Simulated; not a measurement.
# Phonon-limited resistivity of MgTl in the Bh ordering, part 2 of 4

Each step names its level of theory.

So far. Step 2 (Relaxation): The largest force is now zero by symmetry and the largest stress component 0.014 GPa. Step 3 (Relaxing tightly for phonons): The largest force is now zero by symmetry and the largest stress component 0.0019 GPa, small enough for phonons.

The structure was built from a prototype and need not be the compound's stable phase.

## Step 4: Lattice stability: q 2×2×1, k 6×6×3

Level of this step: DFT PBE, scalar-relativistic, plane waves, PAW.

Couplings are defined for a stable lattice alone, so phonons come first.

input.yaml reads:

```yaml
crystal:
  lattice:
    - [3.4657024767, 3.0098e-06, 0.0]
    - [-1.7328538449, 3.0013848818, 0.0]
    - [0.0, 0.0, 4.9919873894]
  atoms:
    - { symbol: Mg, position: [0.3333333333, 0.6666666667, 0.25] }
    - { symbol: Tl, position: [0.6666666667, 0.3333333333, 0.75] }
kpoints:
  mp_grid: { grid: [6, 6, 3] }
hamiltonian:
  xc: pbe
scf:
  occupations: { method: methfessel_paxton, width: 0.2 }
output:
  eigenvalues: true
phonons:
  method: dfpt
  qmesh: [2, 2, 1]
  temperatures: { t_max: 1000, t_step: 50 }
  qpath:
    path:
      - [[0.0, 0.0, 0.0], [0.5, 0.0, 0.0], [0.33333333, 0.33333333, 0.0], [0.0, 0.0, 0.0], [0.0, 0.0, 0.5], [0.5, 0.0, 0.5], [0.33333333, 0.33333333, 0.5], [0.0, 0.0, 0.5]]
      - [[0.5, 0.0, 0.5], [0.5, 0.0, 0.0]]
      - [[0.33333333, 0.33333333, 0.5], [0.33333333, 0.33333333, 0.0]]
    npoints: 10
```

Started as:

```sh
dft run input.yaml --threads 4 --pin off --max-ram 8192MiB --backend cpu --events-out ev --progress --plain --runs-dir out
```

Numbers of over 12 decimals in the logs are rounded to 6 here.

Log:

```text
[...]
Crystal: 2 atoms, lattice volume = 51.926 Å³
Basis set: ecut = 420 eV, 1031 PW (Γ), exchange–correlation on 48×48×72 points (8 copies of the dense FFT grid, shifted against one another)
Bands: 16, of which v1, the nominal top of the filled ones, is band 12 counted from 1 (11 counted from 0)
Symmetry: 12 space group operations
k-points: 14 of 108 (time reversal used)
[...]
SCF iter   1: F=—  HF=-13368.044018 eV  |F-HF|=—  |Δ(HF+E_count)|=         —  Δρ=2.35e-3  dr2=7.86e-3  ethr=1.77e-3  ⟨swp⟩=5.2  Hψ=1095  notcnv=0
[...]
SCF iter   8: F=-13368.040713 eV  HF=-13368.040713 eV  |F-HF|=3.64e-12  |Δ(HF+E_count)|=  1.27e-11  S|Δr|=    0.00e0  Δρ=2.38e-8  dr2=5.15e-13  ethr=1.00e-12  ⟨swp⟩=6.5  Hψ=976  notcnv=0
SCF 1 converged in 8 iterations: F = -13368.040713 eV  dr2 = 5.15e-13
[...]
phonons: the bands overlap, so this run is a metal and interpolates without the dipole-dipole term. If the crystal is really an insulator or semiconductor, its LO-TO splitting is missing
NSCF: frozen V_eff on 14 k-points
[...]
DFPT response loops at q = (0, 0, 0) (fractional): preconditioner auto → Kerker (q_TF=auto, 2.382 Å⁻¹) (partly filled bands, converged f_vac=0.000); β = 1.00, the filter's whole step (`scf.mixing.beta` (0.50) is not read by the response loops under this deck's `scf.mixing.preconditioner`; to damp them name `kerker` or `kerker_dos`, under which they read `scf.mixing.beta`, and type it under 1.00, their step now; both keys bind the ground state too); Broyden in place of MSR1
[...]
SCF converged after 8 iterations
Stability not checked: this state was not tested for a lower state beside it, because cold or Methfessel-Paxton smearing, or corrected tetrahedra, fill the levels in a way that the test cannot read (fill_not_monotonic; see scf.lower_state_search)
Free energy (F): -13368.040713 eV
[...]
Internal energy: -13368.043444 eV  (E = F + TS)
E sigma→0 (E₀):  -13368.041396 eV
Entropy (-TS):   0.002731 eV (1.366 meV/atom)
Fermi energy:    8.237735 eV
[...]
--- Band table (eV; the first three rows and the last of 14) ---
  k-point 0: bands = [... 8 lower, -3.0496, -0.9321, 6.4398, 7.0035, 15.8912, 15.8912, 17.9012, 18.3118]
  k-point 1: bands = [... 8 lower, -3.0527, -0.4919, 3.4074, 11.5490, 16.5733, 16.5733, 17.0837, 18.3633]
  k-point 2: bands = [... 8 lower, -3.0663, -0.4457, 6.9903, 7.3961, 12.2135, 14.4483, 16.2325, 18.3685]
  k-point 13: bands = [... 8 lower, -3.0748, 3.7473, 7.2067, 7.6076, 8.0589, 10.0146, 10.2021, 16.4436]
--- Phonons (Γ-DFPT): 4 representative perturbations + reference (Σ response iterations 12) ---
  ASR residual: 3.422e-5 → 0.000e0 eV/Å²; symmetrization residual: 8.134e-6 eV/Å²
  ASR residual per site (eV/Å²): 1.03e-5 3.42e-5
  Γ frequencies (cm⁻¹): 0.00 0.00 0.00 79.31 79.31 191.86
--- Phonons (arbitrary-q DFPT): 2 irreducible q on the 2×2×1 mesh ---
  q = [0.0000, 0.0000, 0.0000] (star 1, of the zone-centre solve; hermiticity 5.53e-6, symmetrization 1.69e-7): -0.00 -0.00 0.00 79.31 79.31 191.86
  q = [0.0000, -0.5000, 0.0000] (star 3, 6 solved perturbations in 212 linear systems a pass and spin channel, the states on 40 of 108 k-point pairs; hermiticity 2.42e-5, symmetrization 6.43e-6): 38.84 52.54 79.01 116.67 157.27 167.43
  sum rule: each row above includes the acoustic sum rule's correction from the zone centre's row sums; it moved no ω² by more than (0.34 cm⁻¹)²
  mesh force constants: q→R imaginary residual 1.25e-17; ASR residual 3.422e-5 → 0.000e0 eV/Å²; symmetrization residual 3.553e-15 eV/Å²
  interpolated dispersion: 93 rows × 6 modes
  density of states and harmonic sums: on the 20×20×13 q-mesh, interpolated from the force constants of a 2×2×1 supercell (no non-analytic term)
  largest difference from the sums on the solved wave vectors: F 1.80e-1 eV, S 2.45e-4 and C_V 6.46e-5 eV/K
  zero-point energy: 0.035805 eV/cell   skipped modes (ω ≤ 0): 3   left out of the sums: 9.62e-5 of the cell's modes: C_V's classical limit lies that fraction below 3 k_B per atom; for a crystal, a wire or a layer, F and S can be off by more, and a phonons.interpolated_qmesh denser along its periods is the remedy for the sampling
```

Elapsed: 6.1 s, on 4 threads of Intel Xeon Platinum 8375C at 2.90GHz (Ice Lake), shared host; peak memory 0.52 GiB; 21 s of CPU time.

The column dr2 measures how far the density is from self-consistency, as an energy; F and HF (Harris–Foulkes) agree once it is small.

Numbers from this step:

```
zero point energy                                                              : 0.03580 eV/cell
share of imaginary modes in the plain interpolation between solved wavevectors : 0
highest frequency, solved or plainly interpolated                              : 191.9 cm⁻¹
Debye temperature (second moment)                                              : 201 K
```

Solved on the 2×2×1 mesh alone; all other wavevectors are interpolated, and an axis with one point has no dispersion of its own. The phonon branches at the labelled points (cm⁻¹):

| point | branch 1 | branch 2 | branch 3 | branch 4 | branch 5 | branch 6 |
| --- | --- | --- | --- | --- | --- | --- |
| Γ | 0 | 0 | 0 | 79 | 79 | 192 |
| halfway | 28 | 33 | 57 | 100 | 124 | 181 |
| M | 39 | 52 | 79 | 117 | 157 | 167 |
| halfway | 51 | 55 | 76 | 127 | 154 | 165 |
| K | 59 | 66 | 68 | 143 | 144 | 163 |
| halfway | 37 | 38 | 60 | 107 | 130 | 178 |
| Γ | 0 | 0 | 0 | 79 | 79 | 192 |
| halfway | 18 | 18 | 43 | 77 | 77 | 187 |
| A | 26 | 26 | 62 | 75 | 75 | 181 |
| halfway | 38 | 59 | 61 | 96 | 123 | 174 |
| L | 47 | 59 | 79 | 114 | 157 | 165 |
| halfway | 55 | 59 | 76 | 125 | 154 | 164 |
| H | 59 | 68 | 68 | 143 | 143 | 163 |
| halfway | 44 | 60 | 62 | 104 | 130 | 172 |
| A | 26 | 26 | 62 | 75 | 75 | 181 |
| jump to L | 47 | 59 | 79 | 114 | 157 | 165 |
| halfway | 43 | 56 | 79 | 115 | 157 | 166 |
| M | 39 | 52 | 79 | 117 | 157 | 167 |
| jump to H | 59 | 68 | 68 | 143 | 143 | 163 |
| halfway | 59 | 67 | 68 | 143 | 144 | 163 |
| K | 59 | 66 | 68 | 143 | 144 | 163 |

The phonon branches as a text plot (rows in cm⁻¹):

```
    188 |***               ******
    180 |   **           **      *****               ***
    172 |     **       **             **          ***
    164 |       *******                 **********      *********
    156 |       ****                     ****           *****
    148 |     **    ****                *    *****             **
    140 |           **  *                     **  *          ****
    132 |    *     *  *  *             *     *  *  *
    124 |   *     *    *              *     *    *
    116 |      ***      * *              ***      * *   *****
    108 |    **          * *         *  *          *
    100 |  **             *           **             *
     92 | **               **        *              *
     84 |**                 **      *                *
     76 |      *****          *******   ******  *     *******
     68 |    **     *****              *      ** **          ****
     60 |   *      ****  *        ************************   ****
     52 |      *****  **  *      *   *     **    ** *     ***
     44 |     *  **     *  *    *      ****        * *  ***
     36 |  ******        *          ***             **     **
     28 | * **            * *  *  ***                 **
     20 |  *               *    **
     12 |**                 ****
      4 |*                   **
         Γ      M    K        Γ   A       L   H       A|L  M|H  K
```

Lowest modes at the softest wavevector of the mesh. The modes at q = (0.000, 0.500, 0.000) (shares of kinetic energy by element, %):

| mode | frequency (cm⁻¹) | Mg % | Tl % |
| --- | --- | --- | --- |
| 1 | 38.8 | 6 | 94 |
| 2 | 52.5 | 3 | 97 |
| 3 | 79.0 | 0 | 100 |
| 4 | 116.7 | 94 | 6 |
| 5 | 157.3 | 100 | 0 |
| 6 | 167.4 | 97 | 3 |

Displacements in mode 1 (38.8 cm⁻¹), the largest set to 1, in the home cell:
```
Mg1 0.73 0.00 0.00
Tl2 1.00 0.00 0.00
```

Displacements in mode 2 (52.5 cm⁻¹), the largest set to 1, in the home cell:
```
Mg1 0.00 0.00 0.50
Tl2 0.00 0.00 1.00
```

Among the solved wavevectors the lowest mode, translations apart, is 38.8 cm⁻¹, so these are real on this k mesh.

## Step 5: Coupling and resistivity: q 2×2×1, k 6×6×3, scattering 8×8×8

A first run on coarse meshes.

input.yaml: that of step 4 with these lines changed.

```diff
@@ -26 +26,5 @@
     npoints: 10
+  electrical_resistivity:
+    mesh: [8, 8, 8]
+    temperatures: [20.0, 50.0, 77.0, 100.0, 150.0, 200.0, 300.0, 400.0, 600.0, 800.0]
+  electron_occupations: "off"
```

Log:

```text
[...]
Crystal: 2 atoms, lattice volume = 51.926 Å³
Basis set: ecut = 420 eV, 1031 PW (Γ), exchange–correlation on 48×48×72 points (8 copies of the dense FFT grid, shifted against one another)
Bands: 16, of which v1, the nominal top of the filled ones, is band 12 counted from 1 (11 counted from 0)
Symmetry: 12 space group operations
k-points: 14 of 108 (time reversal used)
[...]
SCF iter   1: F=—  HF=-13368.044018 eV  |F-HF|=—  |Δ(HF+E_count)|=         —  Δρ=2.35e-3  dr2=7.86e-3  ethr=1.77e-3  ⟨swp⟩=5.2  Hψ=1095  notcnv=0
[...]
SCF iter   8: F=-13368.040713 eV  HF=-13368.040713 eV  |F-HF|=3.64e-12  |Δ(HF+E_count)|=  1.27e-11  S|Δr|=    0.00e0  Δρ=2.38e-8  dr2=5.15e-13  ethr=1.00e-12  ⟨swp⟩=6.5  Hψ=976  notcnv=0
SCF 1 converged in 8 iterations: F = -13368.040713 eV  dr2 = 5.15e-13
[...]
SCF iter   1: F=—  HF=-13368.044018 eV  |F-HF|=—  |Δ(HF+E_count)|=         —  Δρ=2.35e-3  dr2=7.86e-3  ethr=1.77e-3  ⟨swp⟩=5.2  Hψ=1095  notcnv=0
[...]
SCF iter   8: F=-13368.040713 eV  HF=-13368.040713 eV  |F-HF|=3.64e-12  |Δ(HF+E_count)|=  1.27e-11  S|Δr|=    0.00e0  Δρ=2.34e-8  dr2=5.06e-13  ethr=1.00e-12  ⟨swp⟩=2.4  Hψ=459  notcnv=0
SCF 2 converged in 8 iterations: F = -13368.040713 eV  dr2 = 5.06e-13
[...]
SCF converged after 8 iterations
[...]
Free energy (F): -13368.040713 eV
[...]
Internal energy: -13368.043444 eV  (E = F + TS)
E sigma→0 (E₀):  -13368.041396 eV
Entropy (-TS):   0.002731 eV (1.366 meV/atom)
Fermi energy:    8.237735 eV
[...]
--- Band table (eV; the first three rows and the last of 14) ---
  k-point 0: bands = [... 8 lower, -3.0496, -0.9321, 6.4398, 7.0035, 15.8912, 15.8912, 17.9012, 18.3118]
  k-point 1: bands = [... 8 lower, -3.0527, -0.4919, 3.4074, 11.5490, 16.5733, 16.5733, 17.0837, 18.3633]
  k-point 2: bands = [... 8 lower, -3.0663, -0.4457, 6.9903, 7.3961, 12.2135, 14.4483, 16.2325, 18.3685]
  k-point 13: bands = [... 8 lower, -3.0748, 3.7473, 7.2067, 7.6076, 8.0589, 10.0146, 10.2021, 16.4436]
[...]
ASR residual: 3.757e-5 → 0.000e0 eV/Å²; symmetrization residual: 1.665e-7 eV/Å²
  ASR residual per site (eV/Å²): 1.70e-5 3.76e-5
  Γ frequencies (cm⁻¹): 0.00 0.00 0.00 79.31 79.31 191.86
--- Phonons (arbitrary-q DFPT): 2 irreducible q on the 2×2×1 mesh ---
[...]
interpolated dispersion: 93 rows × 6 modes
[...]
--- Electrical resistivity: potentials and phonons of a 2×2×1 supercell ---
  scattering by harmonic phonons alone, with no dipole-dipole term; scattering by other electrons, impurities, surfaces and spin disorder is left out, and so is spin–orbit coupling
  the resistivity is that of a variational response, whose dependence on the energy is improved iteratively
  at the Fermi level of each mesh (of a tensor a third of its trace):
           mesh   spin    states/(eV spin)  plasma energy (eV)         λ      λ_tr    ħω_log (meV)
          8×8×8                     0.4184              8.0483    0.6201    0.5094           7.546
          4×4×4                     0.4188              6.1859    0.6217    0.5605           7.644
  resistivity on the deck's mesh, µΩ·cm:
     T (K)       trace/3  mesh converged            xx            yy            zz    lowest order   relaxation time
     20.00     1.6943e-1              no     1.8147e-1     1.8147e-1     1.4535e-1       2.0381e-1         1.9384e-1
     50.00      1.0765e0              no      1.1260e0      1.1260e0     9.7748e-1        1.1235e0          1.2495e0
     77.00      2.0049e0              no      2.0831e0      2.0831e0      1.8486e0        2.0495e0          2.3560e0
    100.00      2.7938e0              no      2.8928e0      2.8928e0      2.5959e0        2.8360e0          3.3005e0
    150.00      4.4648e0              no      4.6062e0      4.6062e0      4.1821e0        4.5092e0          5.2990e0
    200.00      6.0956e0              no      6.2787e0      6.2787e0      5.7293e0        6.1483e0          7.2457e0
    300.00      9.3097e0              no      9.5732e0      9.5732e0      8.7828e0        9.3874e0          1.1077e1
    400.00      1.2509e1              no      1.2846e1      1.2846e1      1.1835e1        1.2620e1          1.4883e1
    600.00      1.8945e1              no      1.9415e1      1.9415e1      1.8006e1        1.9139e1          2.2519e1
    800.00      2.5444e1              no      2.6044e1      2.6044e1      2.4244e1        2.5727e1          3.0206e1
  mean free path at 20 K (of a tensor a third of its trace): 696 nm by what each carries, 590 by the Fermi surface alone
  Hall coefficient in a weak field at 20 K (a third of the trace): -1.833e-11 m³/C (how far it moves between the two finest meshes is not known); by each state's relaxation time: -5.079e-11 m³/C; by a constant relaxation time: -3.458e-11 m³/C
[...]
the resistivity times a path that all electrons share, by the Fermi surface of the deck's mesh alone (a third of the trace): 9.857e-16 Ω·m²
  not converged in the mesh (λ_tr; the resistivity at 20 K by 323.94 %; the resistivity at 50 K by 434.98 %; the resistivity at 77 K by 523.90 %; the resistivity at 100 K by 461.90 %; the resistivity at 150 K by 431.91 %; the resistivity at 200 K by 360.98 %; the resistivity at 300 K by 314.02 %; the resistivity at 400 K by 283.59 %; the resistivity at 600 K by 247.61 %; the resistivity at 800 K by 223.95 %): between [...]
  vibrations of 4 cells: unjudged by the run; compare a larger repeat
  the changes of the potential over all sites missed a rigid shift's by 0.00 % (the site terms' by 0.01 %)
  between the force constants' wavevectors the phonons are obtained by Fourier interpolation alone: phonons.electron_occupations is off
```

The job ended after 18 s (4 threads; peak memory 0.81 GiB; 63 s of CPU time).

Numbers from this step:

| Property | Result |
| --- | --- |
| resistivity at 300 K | 9.31 μΩ cm, mean of the axes |
| coupling constant λ | 0.6201 |
| density of states at the Fermi level | 0.4184 states/eV a spin and cell |
| log mean phonon energy ħω_log | 7.546 meV |
| transport coupling constant λ_tr | 0.5277, 0.5277, 0.4728 (xx, yy, zz) |
| Drude plasma energy | 8.074, 8.074, 7.997 eV (xx, yy, zz) |
| resistivity times mean free path | 9.68, 9.68, 10.21 × 10⁻¹⁶ Ω m² (xx, yy, zz) |
| second-moment phonon energy ħω₂ | 10.83 meV, from the broadened α²F curve |
| coupling λ by branch | 0.193, 0.147, 0.103, 0.0404, 0.0959, 0.0413 (branches by rank of frequency) |

Some points of the scattering mesh along the symmetry lines, up to three branches each (those of largest λ), at most 39 rows; the frequencies are those of the scattering step, which can differ from the solved and plainly interpolated ones; single rows converge slowly. Mode couplings:

| q1 | q2 | q3 | branch | ħω (meV) | λ_q | half width (meV) |
| --- | --- | --- | --- | --- | --- | --- |
| 0.375 | 0 | 0 | 1 | 4.46 | 0.237 | 0.00619 |
| 0.375 | 0 | 0 | 2 | 5.82 | 0.145 | 0.00646 |
| 0.375 | 0 | 0 | 5 | 18.39 | 0.161 | 0.0717 |
| 0.25 | 0.25 | 0 | 1 | 6.6 | 0.116 | 0.00663 |
| 0.25 | 0.25 | 0 | 3 | 8.84 | 0.107 | 0.011 |
| 0.25 | 0.25 | 0 | 5 | 18.34 | 0.143 | 0.0633 |
| 0 | 0 | 0.375 | 1 | 2.93 | 0.378 | 0.00428 |
| 0 | 0 | 0.375 | 2 | 2.93 | 0.378 | 0.00428 |
| 0 | 0 | 0.375 | 6 | 22.7 | 0.13 | 0.0879 |
| 0.25 | 0 | 0.5 | 1 | 4.72 | 0.241 | 0.00705 |
| 0.25 | 0 | 0.5 | 2 | 7.29 | 0.141 | 0.00985 |
| 0.25 | 0 | 0.5 | 3 | 7.55 | 0.127 | 0.00952 |
| 0.375 | 0.25 | 0.5 | 1 | 7.29 | 0.1 | 0.00698 |
| 0.375 | 0.25 | 0.5 | 2 | 7.74 | 0.142 | 0.0112 |
| 0.375 | 0.25 | 0.5 | 3 | 9.04 | 0.0809 | 0.00869 |
| 0.125 | 0.125 | 0.5 | 1 | 4.59 | 0.213 | 0.00591 |
| 0.125 | 0.125 | 0.5 | 2 | 6.55 | 0.114 | 0.00645 |
| 0.125 | 0.125 | 0.5 | 3 | 7.59 | 0.126 | 0.0095 |
| 0.5 | 0 | 0.375 | 1 | 5.7 | 0.0959 | 0.0041 |
| 0.5 | 0 | 0.375 | 2 | 7.21 | 0.111 | 0.00762 |
| 0.5 | 0 | 0.375 | 3 | 9.8 | 0.109 | 0.0137 |
| 0.5 | 0 | 0 | 1 | 4.82 | 0.18 | 0.00549 |
| 0.5 | 0 | 0 | 2 | 6.51 | 0.131 | 0.0073 |
| 0.5 | 0 | 0 | 5 | 19.5 | 0.202 | 0.101 |

By its own test the run is not converged in the mesh. λ = 0.620 and 9.31 μΩ cm at 300 K. The run's own test puts 314 % between its two finest meshes on the component of the resistivity at 300 K that moves most, so it is not converged.

## Step 6: Electron–phonon run: q 3×3×2, k 9×9×4, scattering 12×12×8

The next rung changes the q mesh, which sets the reach of the force constants and couplings; the k mesh of the density and its response; the scattering mesh, which samples the Fermi surface; the phonon self-energy between the q points, now taken in.

input.yaml: that of step 5 with these lines changed.

```diff
@@ -9,3 +9,3 @@
 kpoints:
-  mp_grid: { grid: [6, 6, 3] }
+  mp_grid: { grid: [9, 9, 4] }
 hamiltonian:
@@ -18,3 +18,3 @@
   method: dfpt
-  qmesh: [2, 2, 1]
+  qmesh: [3, 3, 2]
   temperatures: { t_max: 1000, t_step: 50 }
@@ -27,4 +27,3 @@
   electrical_resistivity:
-    mesh: [8, 8, 8]
+    mesh: [12, 12, 8]
     temperatures: [20.0, 50.0, 77.0, 100.0, 150.0, 200.0, 300.0, 400.0, 600.0, 800.0]
-  electron_occupations: "off"
```

Log:

```text
[...]
Crystal: 2 atoms, lattice volume = 51.926 Å³
Basis set: ecut = 420 eV, 1031 PW (Γ), exchange–correlation on 48×48×72 points (8 copies of the dense FFT grid, shifted against one another)
Bands: 16, of which v1, the nominal top of the filled ones, is band 12 counted from 1 (11 counted from 0)
Symmetry: 12 space group operations
k-points: 36 of 324 (time reversal used)
[...]
vibrations of 18 cells: unjudged by the run; compare a larger repeat
[...]
at the force constants' own smearing the fine mesh and the k-points of their solves give squared frequencies that differ by 19.3 % of the larger at the most, at (0.3333, 0.3333, -0.5)
[key lines of the parts left out:]
SCF converged after 9 iterations
Free energy (F): -13368.003822 eV
Fermi energy:    8.175746 eV
```

Elapsed: 3.3 min, on 4 threads; peak memory 3.8 GiB.

Numbers from this step:

```yaml
zero_point_energy: 0.03476 eV/cell
highest_frequency_solved_or_plainly_interpolated: 189.8 cm⁻¹
debye_temperature_second_moment: 197 K
resistivity_at_300_k: 10.46 μΩ cm, mean of the axes
coupling_constant_lambda: 0.654
density_of_states_at_the_fermi_level: 0.4049 states/eV a spin and cell
log_mean_phonon_energy_omega_log: 6.974 meV
transport_coupling_constant_lambda_tr: 0.5589, 0.5589, 0.5353 (xx, yy, zz)
drude_plasma_energy: 7.843, 7.843, 7.942 eV (xx, yy, zz)
resistivity_times_mean_free_path: 10.15, 10.15, 10.33 × 10⁻¹⁶ Ω m² (xx, yy, zz)
second_moment_phonon_energy_omega: 10.51 meV, from the broadened α²F curve
coupling_lambda_by_branch: 0.2, 0.166, 0.0961, 0.0438, 0.102, 0.0463 (branches by rank of frequency)
```

Phonon-limited, linearised Boltzmann equation on a 12x12x8 mesh. The resistivity by temperature; values in μΩ cm:

| temperature (K) | along x | along z |
| --- | --- | --- |
| 20 | 0.245 | 0.212 |
| 50 | 1.32 | 1.19 |
| 77 | 2.38 | 2.18 |
| 100 | 3.28 | 3.02 |
| 150 | 5.18 | 4.81 |
| 200 | 7.04 | 6.55 |
| 300 | 10.7 | 9.98 |
| 400 | 14.4 | 13.4 |
| 600 | 21.7 | 20.3 |
| 800 | 29.2 | 27.4 |

Some states were left unconverged by the eigensolver. By its own test the run is not converged in the mesh. λ = 0.654 and 10.5 μΩ cm at 300 K, against 0.620 and 9.31 in the run with q 2×2×1, k 6×6×3, scattering 8×8×8 (+5.5 % and +12.4 %). The run's own test puts 103 % between its two finest meshes on the component of the resistivity at 300 K that moves most, more than that change. By the run's own test λ moves by 22 % between its two finest scattering meshes.

(Continued in part 3 of 4.)

[Logs are printed without paths, hosts, clocks, repeated set-up lines and the standing remarks that a program may print on its own settings, such as how far it seeks lower states.]

[Hosts, paths, dates, database ids (printed as entryN), source tags and the programs' standing remarks are cut or masked in the printed files.]
